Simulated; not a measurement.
**O on Ni(100): change of the work function**

How does O on the hollow site change the work function of Ni(100) as the layer fills?

Method: plane-wave DFT, PBE, built-in PAW, in the first sound run; inputs show where later runs differ.

Most raw output is cut from this account.

**1. Set-up**

The cell holds 4 atoms: 4 Ni. Cell: a = 2.489 Å, b = 2.489 Å, c = 23.280 Å, α = 90.0°, β = 90.0°, γ = 90.0°. Vacuum lies along c.

**2. The clean slab**

The bare slab comes first, as the zero from which every change is counted. The two lowest layers are held at bulk places and the upper ones relax. The dipole correction removes the false field that a one-sided slab makes across the periodic vacuum, so each face gets a flat vacuum level of its own.

Input file input.yaml:

```yaml
crystal:
  lattice:
    - [2.4890158698, 0.0, 0.0]
    - [0.0, 2.4890158698, 0.0]
    - [0.0, 0.0, 23.28]
  atoms:
    - { symbol: Ni, position: [0.5, 0.5, 0.3865979381], spin: 0.7 }
    - { symbol: Ni, position: [0.0, 0.0, 0.4621993127], spin: 0.7 }
    - { symbol: Ni, position: [0.5, 0.5, 0.5378006873], spin: 0.7 }
    - { symbol: Ni, position: [0.0, 0.0, 0.6134020619], spin: 0.7 }
magnetization:
  spin_polarized: true
kpoints:
  mp_grid: { grid: [12, 12, 1] }
hamiltonian:
  xc: pbe
scf:
  occupations: { method: fermi_dirac, width: 0.1 }
  convergence: { dr2_threshold: 1.0e-08 }
efield:
  axis: 3
  dipole_correction: true
  ramp_position: 0.97
  ramp_width: 0.06
relax:
  f_tol: 0.02
  max_steps: 60
  constraints: [{ sites: [0, 1] }]
output:
  write_potential: true
  write_density: true
  volumetric_format: npy
```

On the command line:

```bash
$ dft run input.yaml --threads 4 --pin off --max-ram 12288MiB --backend cpu --events-out ev --progress --plain --runs-dir out
```

Run time: 44 s. Hardware: 4 threads of Arm Neoverse V1, shared host; peak memory 0.6 GiB.

The steps of the relaxation:

| step | energy less that of the first step (eV) | largest force component (eV/Å) |
| --- | --- | --- |
| 1 | 0.0000 | 0.3940 |
| 2 | -0.0065 | 0.2673 |
| 3 | -0.0113 | 0.0164 |

Forces are held to the 8 operations that the run works with; a distortion that breaks them can't arise in this run.

The atoms that moved most (Å):

| atom | dx | dy | dz | length |
| --- | --- | --- | --- | --- |
| Ni4 | 0.000 | 0.000 | -0.044 | 0.044 |
| Ni3 | 0.000 | 0.000 | 0.022 | 0.022 |

Final coordinates:

```xyz
4
Lattice="2.4890 0.0000 0.0000 0.0000 2.4890 0.0000 0.0000 0.0000 23.2800" Properties=species:S:1:pos:R:3
Ni    1.2445    1.2445    9.0000
Ni    0.0000    0.0000   10.7600
Ni    1.2445    1.2445   12.5421
Ni    0.0000    0.0000   14.2356
```

This step gave:

```yaml
energy_at_zero_smearing: -23357.1315 eV
total_moment: 2.748 μB
site_moments: 0.7629, 0.6930, 0.6964, 0.7580 μB
work_function_upper_face: 4.883 eV
dipole_along_the_normal: 5.64e-6 e·Å
```

Running mean over 1.76 Å of the planar mean; the ramp of the sawtooth is left out. Electron's electrostatic potential energy less the Fermi level against z:

z (Å), electron's electrostatic potential energy less the Fermi level (eV) and a bar from the least value:
```
      3.0        4.9 ##############################
      3.5        4.9 ##############################
      4.0        4.9 ##############################
      4.5        4.9 ##############################
      5.0        4.9 ##############################
      5.5        4.9 ##############################
      6.0        4.8 ##############################
      6.5        4.7 ##############################
      7.0        4.4 #############################
      7.5        2.9 ##########################
      8.0       -1.7 ##################
      8.5       -7.4 #######
      9.0       -9.9 ##
      9.5      -10.2 ##
     10.0      -10.3 #
     10.5      -10.3 #
     11.0      -10.3 #
     11.5      -10.1 ##
     12.0      -10.2 ##
     12.5      -10.4 #
     13.0      -10.9 
     13.5      -11.0 
     14.0      -10.5 #
     14.5       -9.1 ####
     15.0       -4.6 ############
     15.5        1.1 #######################
     16.0        4.0 ############################
     16.5        4.6 ##############################
     17.0        4.8 ##############################
     17.5        4.9 ##############################
     18.0        4.9 ##############################
     18.5        4.9 ##############################
     19.0        4.9 ##############################
     19.5        4.9 ##############################
     20.0        4.9 ##############################
```

Site moment by atom:

| atom | site moment (μB) |
| --- | --- |
| Ni1 | 0.763 |
| Ni2 | 0.693 |
| Ni3 | 0.696 |
| Ni4 | 0.758 |

The relaxation took 3 steps and lowered the energy by 0.011 eV; the largest force on the free atoms ends at 0.016 eV/Å.

The work function of the upper face is 4.88 eV.

**3. Adsorbate added, k-mesh 6×6×1, coverage 0.25 ML**

System of this step: Ni16O (O/Ni(100)). The cell holds 17 atoms: 16 Ni and 1 O. Its edges and angles: a = 4.978 Å, b = 4.978 Å, c = 23.951 Å, α = 90.0°, β = 90.0°, γ = 90.0°. Vacuum lies along c.

The clean slab as it ended is repeated in the plane and the adsorbate is set on one face; the cell's size fixes the coverage, and the k-mesh shrinks with it to keep the sampling density about even. Adsorbate and upper layers relax, since the dipole depends on the height.

Input file input.yaml:

```yaml
crystal:
  lattice:
    - [4.9780317396, 0.0, 0.0]
    - [0.0, 4.9780317396, 0.0]
    - [0.0, 0.0, 23.9514428134]
  atoms:
    - { symbol: Ni, position: [0.25, 0.25, 0.3757602442], spin: 0.76 }
    - { symbol: Ni, position: [0.0, 0.0, 0.4492422475], spin: 0.69 }
    - { symbol: Ni, position: [0.25, 0.25, 0.5236489954], spin: 0.7 }
    - { symbol: Ni, position: [0.0, 0.0, 0.5943534057], spin: 0.76 }
    - { symbol: Ni, position: [0.25, 0.75, 0.3757602442], spin: 0.76 }
    - { symbol: Ni, position: [0.0, 0.5, 0.4492422475], spin: 0.69 }
    - { symbol: Ni, position: [0.25, 0.75, 0.5236489954], spin: 0.7 }
    - { symbol: Ni, position: [0.0, 0.5, 0.5943534057], spin: 0.76 }
    - { symbol: Ni, position: [0.75, 0.25, 0.3757602442], spin: 0.76 }
    - { symbol: Ni, position: [0.5, 0.0, 0.4492422475], spin: 0.69 }
    - { symbol: Ni, position: [0.75, 0.25, 0.5236489954], spin: 0.7 }
    - { symbol: Ni, position: [0.5, 0.0, 0.5943534057], spin: 0.76 }
    - { symbol: Ni, position: [0.75, 0.75, 0.3757602442], spin: 0.76 }
    - { symbol: Ni, position: [0.5, 0.5, 0.4492422475], spin: 0.69 }
    - { symbol: Ni, position: [0.75, 0.75, 0.5236489954], spin: 0.7 }
    - { symbol: Ni, position: [0.5, 0.5, 0.5943534057], spin: 0.76 }
    - { symbol: O, position: [0.25, 0.25, 0.6242397558] }
magnetization:
  spin_polarized: true
kpoints:
  mp_grid: { grid: [6, 6, 1] }
hamiltonian:
  xc: pbe
scf:
  occupations: { method: fermi_dirac, width: 0.1 }
  convergence: { dr2_threshold: 1.0e-08 }
efield:
  axis: 3
  dipole_correction: true
  ramp_position: 0.97
  ramp_width: 0.06
relax:
  f_tol: 0.02
  max_steps: 60
  constraints: [{ sites: [0, 1, 4, 5, 8, 9, 12, 13] }]
output:
  bader: true
  dos: { projected: true, e_range: [-8, 4] }
  write_potential: true
  write_density: true
  volumetric_format: npy
  elf: true
```

The job ended after 9 min (4 threads; peak memory 3.6 GiB).

The steps of the relaxation:

| step | energy less that of the first step (eV) | largest force component (eV/Å) |
| --- | --- | --- |
| 1 | 0.0000 | 1.3138 |
| 2 | -0.0958 | 0.9023 |
| 3 | -0.1833 | 0.0481 |
| 4 | -0.1837 | 0.0121 |

The run keeps the 8 symmetry operations that it works with, so distortions that break them were not tested.

The atoms that moved most (Å):

| atom | dx | dy | dz | length |
| --- | --- | --- | --- | --- |
| O17 | 0.000 | 0.000 | 0.187 | 0.187 |
| Ni3 | 0.000 | 0.000 | -0.087 | 0.087 |
| Ni4 | 0.005 | 0.005 | 0.057 | 0.058 |
| Ni8 | 0.005 | -0.005 | 0.057 | 0.058 |
| Ni12 | -0.005 | 0.005 | 0.057 | 0.058 |
| Ni16 | -0.005 | -0.005 | 0.057 | 0.058 |
| Ni15 | 0.000 | 0.000 | 0.048 | 0.048 |
| Ni11 | 0.000 | 0.000 | -0.010 | 0.010 |

The relaxed structure:

```cif
data_structure
_symmetry_space_group_name_H-M 'P 1'
_symmetry_Int_Tables_number 1
_cell_length_a 4.9780
_cell_length_b 4.9780
_cell_length_c 23.9514
_cell_angle_alpha 90.000
_cell_angle_beta 90.000
_cell_angle_gamma 90.000
_cell_volume 593.54
loop_
_atom_site_label
_atom_site_type_symbol
_atom_site_fract_x
_atom_site_fract_y
_atom_site_fract_z
_atom_site_occupancy
Ni1 Ni 0.25000 0.25000 0.37576 1
Ni2 Ni 0.00000 0.00000 0.44924 1
Ni3 Ni 0.25000 0.25000 0.52003 1
Ni4 Ni 0.00101 0.00101 0.59675 1
Ni5 Ni 0.25000 0.75000 0.37576 1
Ni6 Ni 0.00000 0.50000 0.44924 1
Ni7 Ni 0.25000 0.75000 0.52325 1
Ni8 Ni 0.00101 0.49899 0.59675 1
Ni9 Ni 0.75000 0.25000 0.37576 1
Ni10 Ni 0.50000 0.00000 0.44924 1
Ni11 Ni 0.75000 0.25000 0.52325 1
Ni12 Ni 0.49899 0.00101 0.59675 1
Ni13 Ni 0.75000 0.75000 0.37576 1
Ni14 Ni 0.50000 0.50000 0.44924 1
Ni15 Ni 0.75000 0.75000 0.52564 1
Ni16 Ni 0.49899 0.49899 0.59675 1
O17 O 0.25000 0.25000 0.63203 1
```

This step gave:

```
energy at zero smearing        : -93996.0800 eV
total moment                   : 10.89 μB
work function, upper face      : 5.199 eV
work function, lower face      : 4.891 eV
dipole along the normal        : -0.04207 e·Å
step between the vacuum levels : 0.3072 eV
```

Running mean over 1.76 Å of the planar mean; the ramp of the sawtooth is left out. Electron's electrostatic potential energy less the Fermi level against z:

| z (Å) | electron's electrostatic potential energy less the Fermi level (eV) |
| --- | --- |
| 3.0 | 4.89 |
| 3.5 | 4.89 |
| 4.0 | 4.89 |
| 4.5 | 4.89 |
| 5.0 | 4.89 |
| 5.5 | 4.88 |
| 6.0 | 4.85 |
| 6.5 | 4.75 |
| 7.0 | 4.39 |
| 7.5 | 2.94 |
| 8.0 | -1.70 |
| 8.5 | -7.37 |
| 9.0 | -9.86 |
| 9.5 | -10.2 |
| 10.0 | -10.3 |
| 10.5 | -10.3 |
| 11.0 | -10.4 |
| 11.5 | -10.3 |
| 12.0 | -10.3 |
| 12.5 | -10.3 |
| 13.0 | -10.3 |
| 13.5 | -10.3 |
| 14.0 | -10.6 |
| 14.5 | -10.5 |
| 15.0 | -6.65 |
| 15.5 | -0.587 |
| 16.0 | 3.30 |
| 16.5 | 4.76 |
| 17.0 | 5.12 |
| 17.5 | 5.18 |
| 18.0 | 5.19 |
| 18.5 | 5.20 |
| 19.0 | 5.20 |
| 19.5 | 5.20 |
| 20.0 | 5.20 |
| 20.5 | 5.20 |

The density of states has structure finer than the step of the table below, so its rows give means over 0.25 eV, whole bins alone (the curve runs from -8 to 1.98 eV). Peaks (eV: height): total -2.170: 65.5, -1.560: 63.5, -1.290: 63.9, -1.020: 70.6, -0.930: 61.9, -0.780: 66.8, -0.630: 73.8; up -2.530: 24.2, -2.170: 50.2, -1.950: 48.5, -1.680: 33.6, -1.110: 32.2, -0.780: 42.3, -0.630: 51.0; down -2.440: 29.2, -1.770: 31.2, -1.560: 42.5, -1.290: 39.6, -1.020: 39.6, -0.120: 34.9, 0.210: 32.3.

Density of states against energy, zero at the Fermi level; means over each step; values in states/eV a cell:

| energy (eV) | total | up | down |
| --- | --- | --- | --- |
| -7.75 | 1.19 | 0.599 | 0.586 |
| -7.50 | 1.20 | 0.619 | 0.585 |
| -7.25 | 1.32 | 0.687 | 0.638 |
| -7.00 | 1.20 | 0.612 | 0.591 |
| -6.75 | 2.07 | 1.17 | 0.897 |
| -6.50 | 5.13 | 2.72 | 2.41 |
| -6.25 | 5.16 | 3.83 | 1.33 |
| -6.00 | 7.70 | 3.83 | 3.88 |
| -5.75 | 4.74 | 1.40 | 3.35 |
| -5.50 | 5.19 | 3.12 | 2.07 |
| -5.25 | 3.67 | 1.57 | 2.11 |
| -5.00 | 5.82 | 3.29 | 2.53 |
| -4.75 | 5.89 | 3.29 | 2.60 |
| -4.50 | 8.51 | 5.46 | 3.05 |
| -4.25 | 11.1 | 7.45 | 3.67 |
| -4.00 | 15.9 | 9.70 | 6.19 |
| -3.75 | 23.3 | 16.9 | 6.40 |
| -3.50 | 21.8 | 15.0 | 6.75 |
| -3.25 | 26.1 | 10.1 | 16.0 |
| -3.00 | 30.0 | 16.8 | 13.2 |
| -2.75 | 23.5 | 14.4 | 9.07 |
| -2.50 | 33.2 | 18.0 | 15.2 |
| -2.25 | 45.1 | 29.7 | 15.4 |
| -2.00 | 33.9 | 20.3 | 13.6 |
| -1.75 | 40.2 | 21.2 | 19.0 |
| -1.50 | 45.4 | 21.9 | 23.5 |
| -1.25 | 48.7 | 27.2 | 21.5 |
| -1.00 | 52.2 | 28.7 | 23.5 |
| -0.75 | 58.3 | 35.6 | 22.7 |
| -0.50 | 40.3 | 16.0 | 24.3 |
| -0.25 | 31.4 | 5.93 | 25.5 |
| 0.00 | 28.3 | 3.70 | 24.6 |
| 0.25 | 25.1 | 2.29 | 22.8 |
| 0.50 | 10.9 | 2.49 | 8.43 |
| 0.75 | 5.77 | 2.48 | 3.29 |
| 1.00 | 6.77 | 3.38 | 3.39 |
| 1.25 | 5.09 | 2.48 | 2.61 |
| 1.50 | 6.60 | 3.02 | 3.59 |
| 1.75 | 5.19 | 1.90 | 3.30 |

Projected DOS per atom over height of the atomic layer and energy from the Fermi level. Layers: Ni4 Ni4 Ni4 Ni4 O from below.

Values in states/eV, 22 rows by 5 columns, each cell a mean:
```
0.24 0.29 0.23 0.26 0.19
0.26 0.30 0.25 0.30 0.23
0.32 0.29 0.29 0.42 0.33
1.12 1.03 1.02 0.93 0.47
2.08 1.58 1.69 1.79 0.47
2.96 2.24 2.34 2.85 0.48
4.08 2.72 2.55 3.57 0.27
3.23 2.53 2.56 3.08 0.25
2.59 1.85 1.94 2.50 0.23
2.35 2.59 2.48 2.31 0.31
1.45 1.74 1.77 1.47 0.26
1.15 1.97 2.12 1.21 0.30
0.90 1.82 1.72 0.84 0.27
0.53 1.16 1.02 0.46 0.27
0.32 0.60 0.55 0.25 0.48
0.19 0.27 0.35 0.20 1.06
0.14 0.26 0.22 0.17 1.29
0.11 0.19 0.20 0.51 3.70
0.12 0.18 0.18 0.29 1.25
0.04 0.11 0.13 0.08 0.23
0.03 0.10 0.12 0.05 0.09
0.03 0.11 0.11 0.03 0.03
```
Columns: height of the atomic layer (Å) from 9 to 15.1 (not evenly spaced); rows upwards: energy from the Fermi level (eV) from -7.96 to 1.95.

Projected DOS per atom, spin up over height of the atomic layer and energy from the Fermi level. Layers: Ni4 Ni4 Ni4 Ni4 O from below.

Ten even steps from '_' (0.01 states/eV) to '@' (2.32 states/eV), each cell a mean:
```
__________
__________
__________
__________
______....
========..
@@****%%__
##++++##__
##----**__
******++__
======--__
::--==::__
::++++::__
..--::..__
__....____
________..
________::
______..##
________--
__________
__________
__________
```
Columns: height of the atomic layer (Å) from 9 to 15.1 (not evenly spaced); rows upwards: energy from the Fermi level (eV) from -7.96 to 1.95.

Projected DOS per atom, spin down over height of the atomic layer and energy from the Fermi level. Layers: Ni4 Ni4 Ni4 Ni4 O from below.

Values in states/eV, 22 rows by 5 columns, each cell a mean:
```
0.13 0.18 0.13 0.14 0.10
0.14 0.14 0.14 0.18 0.14
0.18 0.16 0.15 0.25 0.19
0.98 0.91 0.91 0.79 0.34
1.87 1.38 1.49 1.45 0.17
1.81 1.14 1.19 1.70 0.12
1.76 1.14 1.02 1.61 0.10
1.48 1.24 1.32 1.39 0.14
0.86 1.00 1.02 1.00 0.08
0.91 1.01 0.95 0.98 0.18
0.48 0.69 0.76 0.56 0.12
0.51 1.15 1.14 0.51 0.16
0.27 0.54 0.47 0.25 0.11
0.21 0.42 0.36 0.17 0.17
0.12 0.18 0.19 0.10 0.30
0.08 0.10 0.15 0.09 0.60
0.07 0.12 0.09 0.09 0.69
0.06 0.10 0.10 0.26 1.90
0.06 0.09 0.09 0.12 0.44
0.02 0.05 0.06 0.03 0.08
0.01 0.05 0.06 0.02 0.04
0.01 0.05 0.06 0.01 0.02
```
Columns: height of the atomic layer (Å) from 9 to 15.1 (not evenly spaced); rows upwards: energy from the Fermi level (eV) from -7.96 to 1.95.

Site moment by atom:

| atom | site moment (μB) |
| --- | --- |
| Ni1 | 0.789 |
| Ni2 | 0.705 |
| Ni3 | 0.801 |
| Ni4 | 0.627 |
| Ni5 | 0.745 |
| Ni6 | 0.705 |
| Ni7 | 0.749 |
| Ni8 | 0.627 |
| Ni9 | 0.745 |
| Ni10 | 0.705 |
| Ni11 | 0.749 |
| Ni12 | 0.627 |
| Ni13 | 0.774 |
| Ni14 | 0.705 |
| Ni15 | 0.587 |
| Ni16 | 0.627 |
| O17 | 0.133 |

Spin density in the ca plane at fractional y = 0.250, with atoms of Ni and O within 0.2 Å of it.

Ten even steps from '0' (0.0 e/Å³) to '9' (2.5 e/Å³), each cell a mean:
```
00000000000000000000000000000000000000000000
00000000000000001000000000000000000000000000
00000165000000027300000000000000000000000000
00000154000000026300000000000000000000000000
00000010000000001000000000000000000000000000
00000000000000000000000000000000000000000000
00000000000000000000000000000000000000000000
00000000000000000000000000000000000000000000
00000032000000013100000000000000000000000000
00000176100000049300000000000000000000000000
00000032000000013100000000000000000000000000
00000000000000000000000000000000000000000000
00000000000000000000000000000000000000000000
```
Columns run along c (16.0 Å, from fractional 0.28 to 0.95 of the cell), rows up along a (5.0 Å). Atoms in or near the plane, at fractional coordinates: Ni at (0.38, 0.25), Ni at (0.52, 0.25), Ni at (0.38, 0.75), Ni at (0.52, 0.75), O at (0.63, 0.25).

ELF in the ca plane at fractional y = 0.250, with atoms of Ni and O within 0.2 Å of it. It is the smooth field of the valence electrons, not physical close to the nuclei.

Ten even steps from '0' (0.00) to '9' (0.86), each cell a mean:
```
00122222233223322223322110000000000000000000
00111233222222223322332210000000000000000000
00112366322222246532332211000000000000000000
00112365322222246522332211000000000000000000
00111233222222223322332210000000000000000000
00122222233223322223222110000000000000000000
00122222333223322233222332100000000000000000
00111222223233222222225787420000000000000000
00111354322222235321148899741000000000000000
00112476322222357521158579851000000000000000
00111344322222235321148899741000000000000000
00111222223233222222225787420000000000000000
00122222333223322233222232100000000000000000
```
Columns run along c (16.0 Å, from fractional 0.28 to 0.95 of the cell), rows up along a (5.0 Å). Atoms in or near the plane, at fractional coordinates: Ni at (0.38, 0.25), Ni at (0.52, 0.25), Ni at (0.38, 0.75), Ni at (0.52, 0.75), O at (0.63, 0.25).

Valence density in the ca plane at fractional y = 0.250, with atoms of Ni and O within 0.2 Å of it. It is the smooth field of the valence electrons, not physical close to the nuclei.

Ten steps, logarithmic in the rise over the least value, from '0' (0 e/Å³) to '9' (45 e/Å³), each cell a mean:
```
00000111111111111111110000000000000000000000
00001355210001135421000000000000000000000000
00001598510001269841000000000000000000000000
00001598510001269741000000000000000000000000
00001355210001135421000000000000000000000000
00000111111111111111110000000000000000000000
00000011101111111100111100000000000000000000
00000133110011123210011221000000000000000000
00001477410001368621013442000000000000000000
00002699510001489731014553100000000000000000
00001477410001267521013442000000000000000000
00000132110011123210011221000000000000000000
00000011101111111100111000000000000000000000
```
Columns run along c (16.0 Å, from fractional 0.28 to 0.95 of the cell), rows up along a (5.0 Å). Atoms in or near the plane, at fractional coordinates: Ni at (0.38, 0.25), Ni at (0.52, 0.25), Ni at (0.38, 0.75), Ni at (0.52, 0.75), O at (0.63, 0.25).

The relaxation took 4 steps and lowered the energy by 0.18 eV; the largest force on the free atoms ends at 0.012 eV/Å.

By hand: a sheet of dipoles makes a step −p/(ε₀A) in the electron's potential. With e/ε₀ = 180.95 V·Å, p = -0.04207 e·Å and A = 24.78 Å², that is −180.95 × (-0.04207) / 24.78 = +0.307 eV, and the two vacuum levels of the run differ by +0.307 eV.

The covered face has 5.20 eV, +0.32 eV against the clean one; the bare back face has moved by +0.01 eV, a measure of how thin the slab is.

(Continued in part 2 of 3.)

[Logs are printed without paths, hosts, clocks, repeated set-up lines and the standing remarks that a program may print on its own settings, such as how far it seeks lower states.]

[Hosts, paths, dates, database ids (printed as entryN), source tags and the programs' standing remarks are cut or masked in the printed files.]

[Maps of the electrostatic potential energy from the program leave out the sawtooth potential of an applied field or a dipole correction, so their vacuum need not be flat; planar profiles and work functions include it.]

[The density of states shown here was stored with 400 of the rows of the run's finer table, so its peaks can read low, often by over a quarter, or be missed, and its means over a window can be off by a tenth or more.]
